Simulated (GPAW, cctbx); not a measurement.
## Cs2LiAuI6: the scripts behind a bonding study

Short scripts, each with its output. The cell comes from substitution in a known structure type and wasn't matched to any measured phase.

## Step 1: Relax the structure

```text
cell
1.0
     0.000000000    5.750500000    5.750500000
     5.750500000    0.000000000    5.750500000
     5.750500000    5.750500000    0.000000000
Au Cs I Li
1 2 6 1
Direct
0.000000000 0.000000000 0.000000000
0.250000000 0.250000000 0.250000000
0.750000000 0.750000000 0.750000000
0.730400000 0.730400000 0.269600000
0.730400000 0.269600000 0.730400000
0.269600000 0.730400000 0.269600000
0.269600000 0.730400000 0.730400000
0.269600000 0.269600000 0.730400000
0.730400000 0.269600000 0.269600000
0.500000000 0.500000000 0.500000000
```

```python
from ase.constraints import FixSymmetry
from ase.filters import FrechetCellFilter
from ase.io import read, write
from ase.optimize import BFGS
from ase.parallel import parprint
from gpaw import GPAW, PW, FermiDirac

atoms = read("start.vasp")
atoms.set_constraint(FixSymmetry(atoms))
atoms.calc = GPAW(mode=PW(670), xc="PBE", kpts={"size": (2, 2, 2), "gamma": True},
                 occupations=FermiDirac(0.05), maxiter=120, symmetry={"tolerance": 1e-5}, txt="relax.txt")
BFGS(FrechetCellFilter(atoms), maxstep=0.15).run(fmax=0.03, steps=40)
parprint("cell  %.4f %.4f %.4f  %.2f %.2f %.2f" % tuple(atoms.cell.cellpar()))
parprint("volume %.3f A^3, largest force %.3f eV/A, largest stress %.2f GPa" % (atoms.get_volume(), abs(atoms.get_forces()).max(), 160.218 * abs(atoms.get_stress()).max()))
atoms.set_constraint()
write("relaxed.vasp", atoms, direct=True)
```

```console
$ OMP_NUM_THREADS=1 mpirun -n 4 gpaw python run.py > gpaw.log
```

```text
      Step        Energy          fmax
BFGS:    0      -22.740423        1.553093
BFGS:    1      -22.942058        1.420213
BFGS:    2      -23.839151        0.517611
BFGS:    3      -23.967620        0.278435
BFGS:    4      -23.972428        0.255755
BFGS:    5      -23.978268        0.232418
BFGS:    6      -23.998157        0.155611
BFGS:    7      -24.021030        0.149373
BFGS:    8      -24.038198        0.109154
BFGS:    9      -24.044309        0.040138
BFGS:   10      -24.045067        0.005497
cell  8.3360 8.3360 8.3360  60.00 60.00 60.00
volume 409.602 A^3, largest force 0.005 eV/A, largest stress 0.02 GPa
```

Time: 1.8 min on 4 cores of Intel(R) Xeon(R) 6975P-C (Granite Rapids) (shared host), peak memory 1.4 GiB.

## Step 2: Build the all-electron density and subtract free atoms

```text
cell
1.0
     0.000000000    5.894457970    5.894457970
     5.894457970    0.000000000    5.894457970
     5.894457970    5.894457970    0.000000000
Au Cs I Li
1 2 6 1
Direct
0.000000000 0.000000000 0.000000000
0.250000000 0.250000000 0.250000000
0.750000000 0.750000000 0.750000000
0.754228860 0.754228860 0.245771140
0.754228860 0.245771140 0.754228860
0.245771140 0.754228860 0.245771140
0.245771140 0.754228860 0.754228860
0.245771140 0.245771140 0.754228860
0.754228860 0.245771140 0.245771140
0.500000000 0.500000000 0.500000000
```

```python
import numpy as np
from ase.io import read
from ase.units import Bohr
from gpaw import GPAW, PW, FermiDirac
from gpaw.calculator import GPAW as OldGPAW
from gpaw.mpi import serial_comm, world
from scipy.special import erfc
from scipy.spatial import cKDTree

atoms = read("cell.vasp")
atoms.calc = GPAW(mode=PW(550), xc="PBE", kpts={"size": (3, 3, 3), "gamma": True},
                 occupations=FermiDirac(0.05), maxiter=120, symmetry={"tolerance": 1e-5}, txt="scf.txt")
atoms.get_potential_energy()
rho = atoms.calc.get_all_electron_density(gridrefinement=2)
moments = atoms.get_magnetic_moments() if atoms.calc.get_number_of_spins() == 2 else np.zeros(len(atoms))
total = atoms.get_magnetic_moment() if moments.any() else 0.0
if world.rank == 0:
    free = OldGPAW(mode=PW(550), xc="PBE", txt=None, communicator=serial_comm)
    neutral = atoms.copy()
    neutral.set_initial_magnetic_moments(None)
    free.initialize(neutral)
    free.set_positions(neutral)
    drho = rho - free.get_all_electron_density(gridrefinement=2)
    # GPAW starts from confined atoms: exchange their smooth part for that of the datasets' free atoms
    h = np.stack(np.meshgrid(*[np.fft.fftfreq(n, 1 / n) for n in drho.shape], indexing="ij"), -1)
    gabs = np.linalg.norm(h @ atoms.cell.reciprocal(), axis=-1)
    tails = np.fft.fftn(free.get_pseudo_density(gridrefinement=2))
    g, form, v0 = np.linspace(0, gabs.max(), 1500), {}, 0
    for e in set(atoms.symbols):
        idx = atoms.symbols.search(e)
        d = free.setups[idx[0]].data
        r, w = d.rgd.r_g * Bohr, d.rgd.r_g**2 * d.rgd.dr_g
        j0 = np.sinc(2 * g[:, None] * r)
        smooth = sum(f * p**2 for f, p in zip(d.f_j, d.phit_jg)) + np.sqrt(4 * np.pi) * d.nct_g
        full = sum(f * p**2 for f, p in zip(d.f_j, d.phi_jg)) + np.sqrt(4 * np.pi) * d.nc_g
        phase = sum(np.exp(-2j * np.pi * h @ s) for s in atoms.get_scaled_positions()[idx])
        tails -= np.interp(gabs, g, j0 @ (smooth * w)) * phase * drho.size / atoms.get_volume()
        form[e] = j0 @ (full * w)
        v0 += 2 * np.pi / 3 * 14.3996 * (full * w * r**2).sum() * len(idx)  # V A^3
    tails *= 0.5 * erfc((gabs - 1.8) / 0.25)  # the tails differ at long wavelengths alone
    drho += np.fft.ifftn(tails).real  # crystal minus superposed spherical free atoms
    np.save("drho.npy", drho)
    dv = atoms.get_volume() / drho.size
    print("grid", drho.shape, " electrons %.3f" % (rho.sum() * dv), " moved by bonding %.3f e" % (abs(drho).sum() * dv / 2))
    pts = np.indices(drho.shape).reshape(3, -1).T / drho.shape @ atoms.cell
    shifts = (np.indices((3, 3, 3)).reshape(3, -1).T - 1) @ atoms.cell
    images = (atoms.positions[None] + shifts[:, None]).reshape(-1, 3)
    dist, idx = cKDTree(images).query(pts, k=4)
    out = drho.ravel()[dist[:, 0] > 0.5]
    print("deformation density beyond 0.5 A of the nuclei: max %.3f, min %.3f e/A^3" % (out.max(), out.min()))
    tie = dist < dist[:, :1] + 1e-4
    q = -np.bincount((idx % len(atoms))[tie], (drho.ravel()[:, None] / tie.sum(1, keepdims=True) * tie)[tie], len(atoms)) * dv
    print("atom        x       y       z   Voronoi charge  moment")
    for a, s, c, m in zip(atoms, atoms.get_scaled_positions(), q, moments):
        print("%-2s%-3d %7.4f %7.4f %7.4f %10.3f %10.2f" % (a.symbol, a.index + 1, *s, c, m))
    np.savez("free.npz", g=g, **form)
    print("mean inner potential of superposed free atoms %.3f V" % (v0 / atoms.get_volume()))
    print("total magnetic moment %.3f muB" % total)
```

```console
$ OMP_NUM_THREADS=1 mpirun -n 4 gpaw python run.py > gpaw.log
```

```text
grid (96, 96, 96)  electrons 510.000  moved by bonding 1.287 e
deformation density beyond 0.5 A of the nuclei: max 0.060, min -0.270 e/A^3
atom        x       y       z   Voronoi charge  moment
Au1    0.0000  0.0000  0.0000      0.215       0.00
Cs2    0.2500  0.2500  0.2500      0.181       0.00
Cs3    0.7500  0.7500  0.7500      0.181       0.00
I 4    0.7542  0.7542  0.2458     -0.110       0.00
I 5    0.7542  0.2458  0.7542     -0.110       0.00
I 6    0.2458  0.7542  0.2458     -0.110       0.00
I 7    0.2458  0.7542  0.7542     -0.110       0.00
I 8    0.2458  0.2458  0.7542     -0.110       0.00
I 9    0.7542  0.2458  0.2458     -0.110       0.00
Li10   0.5000  0.5000  0.5000      0.080       0.00
mean inner potential of superposed free atoms 12.914 V
total magnetic moment 0.000 muB
```

Time: 25 s.

## Step 3: Fourier-transform the difference

```python
from cctbx import adptbx, crystal, miller, xray
from cctbx.eltbx import tiny_pse
import numpy as np

cs = crystal.symmetry(unit_cell=(11.7889, 11.7889, 11.7889, 90, 90, 90), space_group_symbol='Hall: -F 4 2 3')  # Fm-3m
atoms = [  # label, site, U (iso, or U11 U22 U33 U12 U13 U23 in A^2), occupancy
    ("Au1", (0, 0, 0), 0.0000, 1),
    ("Cs1", (0.25, 0.75, 0.75), 0.0000, 1),
    ("I1", (0, 0, 0.75423), 0.0000, 1),
    ("Li1", (0.5, 0, 0), 0.0000, 1),
]
xs = xray.structure(crystal_symmetry=cs)
for label, site, u, occ in atoms:
    u = adptbx.u_cif_as_u_star(cs.unit_cell(), u) if isinstance(u, tuple) else u
    xs.add_scatterer(xray.scatterer(label, site=site, u=u, occupancy=occ))
xs.scattering_type_registry(table="wk1995")
drho = np.load("drho.npy")
T = np.array([[-1, 1, 1], [1, -1, 1], [1, 1, -1]])  # conventional axes in terms of the primitive ones
dF = np.fft.ifftn(drho) * 1638.40631  # electrons a conventional cell, indexed by primitive hkl
ms = miller.build_set(cs, anomalous_flag=False, d_min=0.9).sort("resolution")
iam = ms.structure_factors_from_scatterers(xs, algorithm="direct").f_calc()
p1 = xs.expand_to_p1()
z = np.array([tiny_pse.table(sc.scattering_type).atomic_number() for sc in p1.scatterers()])
x = np.array(p1.sites_frac())
free = np.load("free.npz")
print("static structure factors of the conventional cell: F in electrons, V (Mott-Bethe) in volts")
print("   h  k  l      d  |F| table  |F| free   |F| DFT   change   |V| free  |V| DFT  change %")
for h, d, table in list(zip(ms.indices(), ms.d_spacings().data(), iam.data()))[:16]:
    df = dF[tuple(np.rint(np.linalg.solve(T, h)).astype(int))]
    phase = np.exp(2j * np.pi * x @ h)
    f = sum(np.interp(1 / d, free["g"], free[sc.scattering_type]) * p for sc, p in zip(p1.scatterers(), phase))
    fz = (z * phase).sum()
    c = 14.3996 * d * d / (np.pi * cs.unit_cell().volume())
    v0, v1 = abs(fz - f) * c, abs(fz - f - df) * c
    print("%4d%3d%3d %7.4f %9.3f %9.3f %9.3f %8.3f %9.3f %8.3f %8s" % (h + (d, abs(table), abs(f), abs(f + df), abs(f + df) - abs(f), v0, v1, "%.1f" % (100 * (v1 / v0 - 1)) if v0 > 0.02 else "-")))
```

```console
$ python run.py
```

```text
static structure factors of the conventional cell: F in electrons, V (Mott-Bethe) in volts
   h  k  l      d  |F| table  |F| free   |F| DFT   change   |V| free  |V| DFT  change %
   1  1  1  6.8063   329.778   329.647   329.143   -0.504     1.057    1.122      6.2
   0  2  0  5.8944   303.055   302.454   302.333   -0.122     0.986    0.998      1.2
   0  2  2  4.1680   316.384   316.186   314.472   -1.714     1.410    1.493      5.9
   1  3  1  3.5545   270.902   270.668   270.134   -0.534     0.781    0.800      2.4
   2  2  2  3.4032  1186.376  1187.310  1189.193    1.883     6.315    6.254     -1.0
   0  4  0  2.9472  1716.387  1716.937  1716.660   -0.277     7.792    7.799      0.1
   1  3  3  2.7046   220.913   220.732   220.227   -0.505     0.552    0.563      1.9
   0  4  2  2.6361   265.460   265.371   264.981   -0.390     0.872    0.879      0.9
   2  4  2  2.4064   284.660   284.448   285.113    0.665     0.945    0.935     -1.1
   3  3  3  2.2688   177.103   176.912   176.424   -0.488     0.371    0.378      1.9
   1  5  1  2.2688   316.589   316.497   315.910   -0.587     0.954    0.962      0.9
   0  4  4  2.0840  1547.287  1547.987  1546.564   -1.423     5.920    5.937      0.3
   1  5  3  1.9927   271.069   270.912   270.491   -0.421     0.742    0.746      0.6
   2  4  4  1.9648   243.995   243.644   243.308   -0.336     0.693    0.697      0.5
   0  6  0  1.9648   251.050   250.702   248.642   -2.060     0.720    0.742      3.1
   0  6  2  1.8640   268.383   268.263   267.490   -0.773     0.794    0.802      0.9
```

Time: 0.27 s on 1 core of Intel(R) Xeon(R) 6975P-C (Granite Rapids) (shared host), peak memory 0.11 GiB.

[Outputs are excerpts: Python notices, other lines and further rows are left out; steps that failed or that the build refused (PBEsol, TPSS) are not shown.]

[Logs are printed without paths, hosts, clocks, repeated set-up lines and the standing remarks that a program may print on its own settings, such as how far it seeks lower states.]
